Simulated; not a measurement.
# 6-layer 1T-CaBr2 (AA) in a perpendicular field

Aim: how the 6-layer 1T-CaBr2 (AA) screens a field along its normal, and what the field does to its bands. A positive field points along +c.

Method: plane-wave DFT, PBE-D3(BJ), built-in PAW.

### Step 1. Set-up

The cell holds 18 atoms: 12 Br and 6 Ca. Its edges and angles: a = 4.270 Å, b = 4.270 Å, c = 99.244 Å, α = 90.0°, β = 90.0°, γ = 120.0°. Regions: layer 1: 1T-CaBr2, 3 atoms (2 Br and 1 Ca); layer 2: 1T-CaBr2, 3 atoms (2 Br and 1 Ca); layer 3: 1T-CaBr2, 3 atoms (2 Br and 1 Ca); layer 4: 1T-CaBr2, 3 atoms (2 Br and 1 Ca); layer 5: 1T-CaBr2, 3 atoms (2 Br and 1 Ca); layer 6: 1T-CaBr2, 3 atoms (2 Br and 1 Ca). Vacuum lies along c.

### Step 2. Relaxing the slab

The starting cell is a guess, so the in-plane lattice and the atoms are relaxed first, with the slab cut off from its images along the normal.

input.yaml reads:

```yaml
crystal:
  lattice:
    - [4.27, 0.0, 0.0]
    - [-2.135, 3.6979284742, 0.0]
    - [0.0, 0.0, 99.2435502601]
  atoms:
    - { symbol: Br, position: [0.6666666667, 0.3333333333, 0.3279810115] }
    - { symbol: Ca, position: [0.0, 0.0, 0.3432158809] }
    - { symbol: Br, position: [0.3333333333, 0.6666666667, 0.3584507502] }
    - { symbol: Br, position: [0.6666666667, 0.3333333333, 0.3906946592] }
    - { symbol: Ca, position: [0.0, 0.0, 0.4059295285] }
    - { symbol: Br, position: [0.3333333333, 0.6666666667, 0.4211643979] }
    - { symbol: Br, position: [0.6666666667, 0.3333333333, 0.4534083068] }
    - { symbol: Ca, position: [0.0, 0.0, 0.4686431762] }
    - { symbol: Br, position: [0.3333333333, 0.6666666667, 0.4838780455] }
    - { symbol: Br, position: [0.6666666667, 0.3333333333, 0.5161219545] }
    - { symbol: Ca, position: [0.0, 0.0, 0.5313568238] }
    - { symbol: Br, position: [0.3333333333, 0.6666666667, 0.5465916932] }
    - { symbol: Br, position: [0.6666666667, 0.3333333333, 0.5788356021] }
    - { symbol: Ca, position: [0.0, 0.0, 0.5940704715] }
    - { symbol: Br, position: [0.3333333333, 0.6666666667, 0.6093053408] }
    - { symbol: Br, position: [0.6666666667, 0.3333333333, 0.6415492498] }
    - { symbol: Ca, position: [0.0, 0.0, 0.6567841191] }
    - { symbol: Br, position: [0.3333333333, 0.6666666667, 0.6720189885] }
  periodic: [true, true, false]
kpoints:
  mp_grid: { grid: [12, 12, 1] }
hamiltonian:
  xc: pbe
  dispersion: d3bj
scf:
  occupations: { method: fermi_dirac, width: 0.05 }
  convergence: { dr2_threshold: 1.0e-09 }
relax:
  f_tol: 0.004
  max_steps: 90
  cell: {}
output:
  write_potential: true
  write_density: true
  volumetric_format: npy
```

Command:

```console
$ dft run input.yaml --threads 4 --pin off --max-ram 16384MiB --backend cpu --events-out ev --progress --plain --runs-dir out
```

Numbers of over 12 decimals in the logs are rounded to 6 here.

Log:

```text
Warning: relax.cell: scf.convergence.dr2_threshold = 1e-9 eV is looser than the 9.23714982892e-11 eV advised for a relaxation that steers and ends on the stress (1e-10 eV for each atom of the cell: 18, times the square of relax.cell.stress_2d_tol = 0.05 N/m over 44.1 Å (the atoms' height at the walk's start and 5 Å past either face), 1.133e-2 GPa, over a crystal's default 0.05). What an SCF threshold leaves in a stress goes as its square root, and in the free energy as the threshold itself, and one threshold admits the most on a small cell: [figures from the program's tests cut] Set scf.convergence.dr2_threshold to 9.23714982892e-11 eV or tighter. [rest of the remark cut]
Engine: dft, aarch64-unknown-linux-gnu
Pseudopotentials: kind: paw
Pseudopotential: Br, paw, valence charge 7, recommended cutoff 420 eV (normal), Br.paw
Pseudopotential: Ca, paw, valence charge 10, recommended cutoff 420 eV (normal), Ca.paw
Functional definition: PBE
  parameter kappa = 0.804
  parameter beta = 0.066725
  exchange = pbe_x(kappa = kappa, mu = beta*pi^2/3)
  correlation = pbe_c(beta = beta)
Crystal: 18 atoms, lattice volume = 1567.071 Å³
Basis set: ecut = 420 eV, 30493 PW (Γ), exchange–correlation on 60×60×1350 points (8 copies of the dense FFT grid, shifted against one another)
Bands: 90, of which v1, the nominal top of the filled ones, is band 72 counted from 1 (71 counted from 0)
Symmetry: 12 space group operations
Space group: P-3m1 (ITA 164), of the structure as read, at distance tolerance 1.2e-4 Å
k-points: 19 of 144
Non-local potential: Br, projectors of the file, l = 0: 2, l = 1: 2, l = 2: 2
Non-local potential: Ca, projectors of the file, l = 0: 3, l = 1: 2, l = 2: 2
PAW form: soft (Blöchl's): semilocal exchange-correlation on the pseudo side does not see the compensation charge
PAW one-centre angular grid: Br, 110 points (default); XC on 64 Gauss nodes
PAW one-centre angular grid: Ca, 110 points (default); XC on 64 Gauss nodes
Initial density: superposition of atomic densities (neutral atoms: chi_scale 0, normalization atom), corrected by the library's trained network
Initial wavefunctions: pseudopotential atomic-orbital guess
Functional: x = pbe(κ = 0.804, μ = 0.219515), c = pbe(β = 0.066725)
SCF iter   1: F=—  HF=-44340.437666 eV  |F-HF|=—  |Δ(HF+E_count)|=         —  Δρ=2.98e-4  dr2=3.03e-3  ethr=1.77e-3  ⟨swp⟩=22.9  Hψ=15980  notcnv=0  defer=14
preconditioner: auto → Resta (q_TF=auto, 1.833 Å⁻¹)  ε∞=1.9  [insulator: Δε(μ)=4.548 eV  Ē_g=9.830 eV  σ=0.050 eV  W_gap=1.00  n_scr=182 (ndim 8)  ℏωp=9.2 eV  f_vac=0.623  D(μ)=0.00/eV (n_scr^D=0)  ε∞_Penn≈1.9  vacuum switching on, ρ_ref=7.0e-3 e/Å³]
SCF iter   2: F=—  HF=-44340.446735 eV  |F-HF|=—  |Δ(HF+E_count)|=   9.07e-3  Δρ=1.70e-4  dr2=5.32e-4  ethr=2.10e-6  ⟨swp⟩=3.6  Hψ=4851  notcnv=0  defer=98
SCF iter   3: F=—  HF=-44340.447037 eV  |F-HF|=—  |Δ(HF+E_count)|=   3.02e-4  Δρ=7.44e-5  dr2=8.05e-5  ethr=3.70e-7  ⟨swp⟩=2.7  Hψ=2970  notcnv=0  defer=98
SCF iter   4: F=—  HF=-44340.447220 eV  |F-HF|=—  |Δ(HF+E_count)|=   1.83e-4  Δρ=1.67e-5  dr2=4.34e-6  ethr=5.59e-8  ⟨swp⟩=2.8  Hψ=3108  notcnv=0  defer=98
SCF iter   5: F=—  HF=-44340.446548 eV  |F-HF|=—  |Δ(HF+E_count)|=   6.72e-4  Δρ=5.12e-6  dr2=1.11e-6  ethr=3.01e-9  ⟨swp⟩=2.5  Hψ=2923  notcnv=0  defer=99
SCF iter   6: F=—  HF=-44340.446548 eV  |F-HF|=—  |Δ(HF+E_count)|=   2.45e-7  Δρ=1.85e-6  dr2=8.99e-8  ethr=7.72e-10  ⟨swp⟩=2.6  Hψ=2888  notcnv=0  defer=99
SCF iter   7: F=—  HF=-44340.446548 eV  |F-HF|=—  |Δ(HF+E_count)|=   1.03e-7  Δρ=4.97e-7  dr2=5.63e-9  ethr=6.25e-11  ⟨swp⟩=2.8  Hψ=3004  notcnv=0  defer=103
SCF iter   8: F=-44340.446548 eV  HF=-44340.446548 eV  |F-HF|=5.82e-10  |Δ(HF+E_count)|=   2.27e-8  Δρ=1.18e-7  dr2=2.71e-10  ethr=1.00e-12  ⟨swp⟩=10.5  Hψ=12584  notcnv=0
SCF 1 converged in 8 iterations: F = -44340.446548 eV  dr2 = 2.71e-10
  greatest PAW one-centre occupation: 0.995 electrons in one spin orbital (limit 2), on the Ca atom at site 16 (counted from 0), in its partial waves of l = 0
relax step   1: F+E_penalty+E_count = -44340.44654822 eV  Δ(F+E_penalty+E_count) = +0.000e0 eV  max|allowed force component| = 1.588e-1 eV/Å  Δτ_max = 0.0000 Å  P = -0.457 N/m  Ω = 1567.071 Å³  fix = [c, alpha, beta]  reactions: c -0.000 N/m  (8 SCF iters, accepted)
Crystal: 18 atoms, lattice volume = 1523.998 Å³
Basis set: ecut = 420 eV, 29485 PW (Γ), exchange–correlation on 60×60×1350 points (8 copies of the dense FFT grid, shifted against one another)
Initial density: handed on by an earlier stage of this run
Initial wavefunctions: those handed on with the density
iter 1 solved again at ethr=7.40e-5 eV; its pass at ethr=3.10e-3 eV (dr2=1.07e-1 eV) is discarded
SCF iter   1: F=—  HF=-44340.468917 eV  |F-HF|=—  |Δ(HF+E_count)|=         —  Δρ=1.82e-3  dr2=9.41e-2  ethr=7.40e-5  ⟨swp⟩=5.4  Hψ=12019  notcnv=0  defer=4
preconditioner: auto → Resta (q_TF=auto, 1.841 Å⁻¹)  ε∞=1.9  [insulator: Δε(μ)=4.406 eV  Ē_g=9.844 eV  σ=0.050 eV  W_gap=1.00  n_scr=184 (ndim 8)  ℏωp=9.3 eV  f_vac=0.622  D(μ)=0.00/eV (n_scr^D=0)  ε∞_Penn≈1.9  vacuum switching on, ρ_ref=7.0e-3 e/Å³]
SCF iter   2: F=—  HF=-44340.454018 eV  |F-HF|=—  |Δ(HF+E_count)|=   1.49e-2  Δρ=8.80e-4  dr2=1.12e-2  ethr=6.54e-5  ⟨swp⟩=3.4  Hψ=3052  notcnv=0  defer=27
SCF iter   3: F=—  HF=-44340.454840 eV  |F-HF|=—  |Δ(HF+E_count)|=   8.22e-4  Δρ=3.40e-4  dr2=2.11e-3  ethr=7.77e-6  ⟨swp⟩=2.4  Hψ=3023  notcnv=0  defer=37
SCF iter   4: F=—  HF=-44340.455351 eV  |F-HF|=—  |Δ(HF+E_count)|=   5.11e-4  Δρ=5.65e-5  dr2=6.01e-5  ethr=1.47e-6  ⟨swp⟩=2.5  Hψ=2865  notcnv=0  defer=38
SCF iter   5: F=—  HF=-44340.455389 eV  |F-HF|=—  |Δ(HF+E_count)|=   3.75e-5  Δρ=2.31e-5  dr2=1.87e-5  ethr=4.18e-8  ⟨swp⟩=2.8  Hψ=3375  notcnv=0  defer=38
SCF iter   6: F=—  HF=-44340.455381 eV  |F-HF|=—  |Δ(HF+E_count)|=   8.01e-6  Δρ=5.47e-6  dr2=6.08e-7  ethr=1.30e-8  ⟨swp⟩=2.2  Hψ=2586  notcnv=0  defer=38
SCF iter   7: F=—  HF=-44340.454699 eV  |F-HF|=—  |Δ(HF+E_count)|=   6.82e-4  Δρ=1.22e-6  dr2=3.73e-8  ethr=4.22e-10  ⟨swp⟩=3.2  Hψ=3604  notcnv=0  defer=38
SCF iter   8: F=—  HF=-44340.454699 eV  |F-HF|=—  |Δ(HF+E_count)|=   3.94e-8  Δρ=3.71e-7  dr2=6.26e-9  ethr=2.59e-11  ⟨swp⟩=3.1  Hψ=3439  notcnv=0  defer=38
SCF iter   9: F=-44340.454699 eV  HF=-44340.454699 eV  |F-HF|=1.62e-9  |Δ(HF+E_count)|=  7.86e-10  Δρ=1.12e-7  dr2=4.94e-10  ethr=1.00e-12  ⟨swp⟩=8.4  Hψ=12868  notcnv=0
SCF 2 converged in 9 iterations: F = -44340.454699 eV  dr2 = 4.94e-10
  greatest PAW one-centre occupation: 0.995 electrons in one spin orbital (limit 2), on the Ca atom at site 10 (counted from 0), in its partial waves of l = 0
[...]
relax step   7: F+E_penalty+E_count = -44340.50703054 eV  Δ(F+E_penalty+E_count) = -7.270e-5 eV  max|allowed force component| = 3.268e-3 eV/Å  Δτ_max = 0.0181 Å  P = -0.037 N/m  Ω = 1526.652 Å³  energy of the carried Pulay correction = +8.552e-4 eV  fix = [c, alpha, beta]  reactions: c -0.000 N/m  (7 SCF iters, accepted)
[...]
relax step   8: F+E_penalty+E_count = -44340.50707620 eV  Δ(F+E_penalty+E_count) = -4.567e-5 eV  max|allowed force component| = 1.319e-3 eV/Å  Δτ_max = 0.0104 Å  P = -0.012 N/m  Ω = 1526.062 Å³  energy of the carried Pulay correction = +8.678e-4 eV  fix = [c, alpha, beta]  reactions: c -0.000 N/m  (7 SCF iters, accepted)
Initial wavefunctions: pseudopotential atomic-orbital guess (no wavefunctions were taken with the density)
iter 1 solved again at ethr=3.96e-7 eV; its pass at ethr=3.10e-3 eV (dr2=5.70e-4 eV) is discarded
SCF iter   1: F=—  HF=-44340.506805 eV  |F-HF|=—  |Δ(HF+E_count)|=         —  Δρ=1.21e-5  dr2=3.04e-7  ethr=3.96e-7  ⟨swp⟩=10.8  Hψ=24824  notcnv=0  defer=11
eigensolver tolerance schedule: the retry pair's looser diagonalisation over-reported the residual by 1875.75 of it (diagonalisation noise at 0.31 of the residual, at the tolerance the schedule requests for it); recorded, not acted on — ethr = c·dr2/N_el stays at c = 1.0e-1
preconditioner: auto → Resta (q_TF=auto, 1.841 Å⁻¹)  ε∞=1.9  [insulator: Δε(μ)=4.475 eV  Ē_g=9.840 eV  σ=0.050 eV  W_gap=1.00  n_scr=184 (ndim 8)  ℏωp=9.3 eV  f_vac=0.619  D(μ)=0.00/eV (n_scr^D=0)  ε∞_Penn≈1.9  vacuum switching on, ρ_ref=7.0e-3 e/Å³]
SCF iter   2: F=—  HF=-44340.506153 eV  |F-HF|=—  |Δ(HF+E_count)|=   6.52e-4  Δρ=5.98e-6  dr2=7.18e-8  ethr=2.11e-10  ⟨swp⟩=4.2  Hψ=5654  notcnv=0  defer=6
SCF iter   3: F=—  HF=-44340.506153 eV  |F-HF|=—  |Δ(HF+E_count)|=   2.26e-7  Δρ=9.12e-7  dr2=1.21e-8  ethr=4.99e-11  ⟨swp⟩=2.2  Hψ=3059  notcnv=0  defer=6
SCF iter   4: F=-44340.506153 eV  HF=-44340.506153 eV  |F-HF|=1.55e-9  |Δ(HF+E_count)|=  4.00e-10  Δρ=2.58e-7  dr2=3.39e-10  ethr=1.00e-12  ⟨swp⟩=22.1  Hψ=17210  notcnv=0
SCF 9 converged in 4 iterations: F = -44340.506153 eV  dr2 = 3.39e-10
relax step   9: F+E_penalty+E_count = -44340.50615314 eV  Δ(F+E_penalty+E_count) = +9.231e-4 eV  max|allowed force component| = 1.317e-3 eV/Å  Δτ_max = 0.0000 Å  P = -0.009 N/m  Ω = 1526.062 Å³  fix = [c, alpha, beta]  reactions: c -0.000 N/m  stress off target by 8.88e-3 N/m on what of the cell is left free  SCF on the basis re-selected at this cell (its energy is not comparable with the rows above)  (4 SCF iters)
basis re-selected at this cell: Δ(F+E_penalty+E_count) = +9.231e-4 eV, ΔP = +0.003 N/m vs the last step (what re-selecting the basis moved, of the pressure what is left beyond the Pulay correction that the steps carried, after the strain that the cell walked since its last selection, with what the two solves' SCF thresholds leave and, on support functions, any second-order correction that the steps lacked; it is no m [...]
WARN: The output density's exchange-correlation potential varies sharply where the density is thin. Do not read a vacuum level from v_tot or v_xc, or from such a field of the output density. On a cell that repeats whose density bears no net charge and no dipole along the vacuum's axis use v_es (v_loc + v_h of the components); under efield.dipole_correction with no amplitude use v_es + v_field, which holds any externa [...]
SCF converged after 4 iterations
Free energy (F): -44340.506153 eV
Harris-Foulkes:  -44340.506153 eV  (|F-HF|=1.55e-9)
Internal energy: -44340.506153 eV  (E = F + TS)
E sigma→0 (E₀):  -44340.506153 eV
Fermi energy:    -5.004428 eV
--- Per-component energies (eV) ---
  E_band       = -2633.619268
  E_kinetic    = 3275.347729
  E_local      = -1521852.664594  (includes V_loc(G=0)·N_el)
  E_nonlocal   = 1225.388992
  E_hartree    = 758762.095320
  E_xc         = -4005.354476
  E_vxc        = -2279.788219  (∫ρ·V_xc dr)
  E_paw        = -32109.498949  (= ΣΔE_a)
  E_vpaw       = -526.093913  (= ΣTr[D̂ρ^β])
  E_aug_tail   = -0.000037  (compensation charges beyond the density's cutoff)
  E_ewald      = 750368.358279
  E_disp       = -4.178418  (pairwise vdW)
  E_smearing   = -0.000000  (= −TS)
  E_closure    = -0.000000  (closes the sum)
  Σ components = -44340.506153   (vs F -44340.506153, Δ=0.00e0)
--- Forces (eV/Å), atoms counted from 1 ---
  atom   1  Br     0.00000000     0.00000000    -0.00024323
  atom   2  Ca     0.00000000    -0.00000000    -0.00097846
  atom   3  Br     0.00000000    -0.00000000     0.00028161
  atom   4  Br     0.00000000     0.00000000    -0.00038012
  atom   5  Ca     0.00000000     0.00000000     0.00131744
  atom   6  Br     0.00000000    -0.00000000     0.00034851
  atom   7  Br     0.00000000     0.00000000     0.00062479
  atom   8  Ca     0.00000000    -0.00000000    -0.00017324
  atom   9  Br     0.00000000    -0.00000000    -0.00074043
  atom  10  Br     0.00000000     0.00000000     0.00074043
  atom  11  Ca    -0.00000000     0.00000000     0.00017324
  atom  12  Br     0.00000000    -0.00000000    -0.00062479
  atom  13  Br     0.00000000     0.00000000    -0.00034851
  atom  14  Ca    -0.00000000    -0.00000000    -0.00131744
  atom  15  Br     0.00000000    -0.00000000     0.00038012
  atom  16  Br     0.00000000     0.00000000    -0.00028161
  atom  17  Ca     0.00000000     0.00000000     0.00097846
  atom  18  Br     0.00000000    -0.00000000     0.00024323
  max |Σ_I F_I| component: 1.85e-17 eV/Å
--- 2D stress c σ (N/m, compression-positive) ---
       -0.008879      -0.000000       0.000000
       -0.000000      -0.008879       0.000000
        0.000000       0.000000      -0.000000
  P = ½ c Tr σ = -0.0089 N/m
--- Band table (eV; the first three rows and the last of 19) ---
  k-point 0: bands = [... 68 lower, -7.5611, -7.5611, -7.3755, -7.2326, -2.4711, -2.3652, -2.2079, -2.0514, ... 14 higher]
  k-point 1: bands = [... 68 lower, -7.5921, -7.4881, -7.3530, -7.2524, -2.2557, -2.1735, -2.0673, -2.0045, ... 14 higher]
  k-point 2: bands = [... 68 lower, -7.5877, -7.4835, -7.3980, -7.3395, -2.2183, -2.1955, -2.1623, -2.1241, ... 14 higher]
  k-point 18: bands = [... 68 lower, -7.9712, -7.9712, -7.9174, -7.9174, -1.7138, -1.6656, -1.5968, -1.5215, ... 14 higher]
--- Relaxed structure (8 steps of the walk, 8 accepted, 1 SCFs on fresh bases) ---
  F+E_penalty+E_count = -44340.50615314 eV   max|allowed force component| = 1.317e-3 eV/Å   (the final SCF, on the basis selected at the relaxed cell)
  cell:  # Å, volume = 1526.0619 Å³
    - [4.213758, 0, 0]
    - [-2.106879, 3.649222, 0]
    - [0, 0, 99.2435502601]
  atoms:
    - { symbol: Br, position: [0.666667, 0.333333, 0.326746] }
    - { symbol: Ca, position: [4.855985912951434e-19, 0, 0.342651] }
    - { symbol: Br, position: [0.333333, 0.666667, 0.358482] }
    - { symbol: Br, position: [0.666667, 0.333333, 0.389824] }
    - { symbol: Ca, position: [2.5439360990206374e-19, 0, 0.405634] }
    - { symbol: Br, position: [0.333333, 0.666667, 0.421444] }
    - { symbol: Br, position: [0.666667, 0.333333, 0.452739] }
    - { symbol: Ca, position: [0, 0, 0.468550] }
    - { symbol: Br, position: [0.333333, 0.666667, 0.484361] }
    - { symbol: Br, position: [0.666667, 0.333333, 0.515639] }
    - { symbol: Ca, position: [0, 0, 0.531450] }
    - { symbol: Br, position: [0.333333, 0.666667, 0.547261] }
    - { symbol: Br, position: [0.666667, 0.333333, 0.578556] }
    - { symbol: Ca, position: [-2.5439360990206336e-19, 0, 0.594366] }
    - { symbol: Br, position: [0.333333, 0.666667, 0.610176] }
    - { symbol: Br, position: [0.666667, 0.333333, 0.641518] }
    - { symbol: Ca, position: [-4.855985912951441e-19, 0, 0.657349] }
    - { symbol: Br, position: [0.333333, 0.666667, 0.673254] }
```

Run time: 7.9 min. Hardware: 4 threads of Arm Neoverse V1, shared host; peak memory 4.2 GiB.

Relaxation path:

```csv
step,energy less that of the first step (eV),largest force component (eV/Å),volume (Å³)
1,0.0000,0.1588,1567.07
2,-0.0082,0.2288,1524.00
3,-0.0551,0.0399,1537.84
4,-0.0600,0.0041,1525.48
5,-0.0603,0.0015,1526.90
6,-0.0604,0.0023,1526.95
7,-0.0605,0.0033,1526.65
8,-0.0605,0.0013,1526.06
9*,-0.0596,0.0013,1526.06
```

Relaxation steps marked * repeat the geometry before them on a plane-wave basis chosen anew for their cell, so energy and pressure can jump there.

Forces are held to the 12 operations that the run works with; a distortion that breaks them can't arise in this run.

```csv
cell as run,before,after,change
a (Å),4.270,4.214,-1.3 %
b (Å),4.270,4.214,-1.3 %
```

The atoms that moved most (Å, along periodic axes as changes of fractional coordinates times the final cell, across vacuum about the mean position):

```csv
atom,dx,dy,dz,length
Br1,0.000,0.000,-0.123,0.123
Br18,0.000,0.000,0.123,0.123
Br4,0.000,0.000,-0.086,0.086
Br15,0.000,0.000,0.086,0.086
Br12,0.000,0.000,0.066,0.066
Br7,0.000,0.000,-0.066,0.066
Ca2,0.000,0.000,-0.056,0.056
Ca17,0.000,0.000,0.056,0.056
```

Numbers from this step:

* gap on the k-mesh: 4.475 eV

The lattice constant a goes from 4.270 to 4.214 Å.

(Continued in part 2 of 3.)

[Logs are printed without paths, hosts, clocks, repeated set-up lines and the standing remarks that a program may print on its own settings, such as how far it seeks lower states.]

[Hosts, paths, dates, database ids (printed as entryN), source tags and the programs' standing remarks are cut or masked in the printed files.]

[Maps of the electrostatic potential energy from the program leave out the sawtooth potential of an applied field or a dipole correction, so their vacuum need not be flat; planar profiles and work functions include it.]
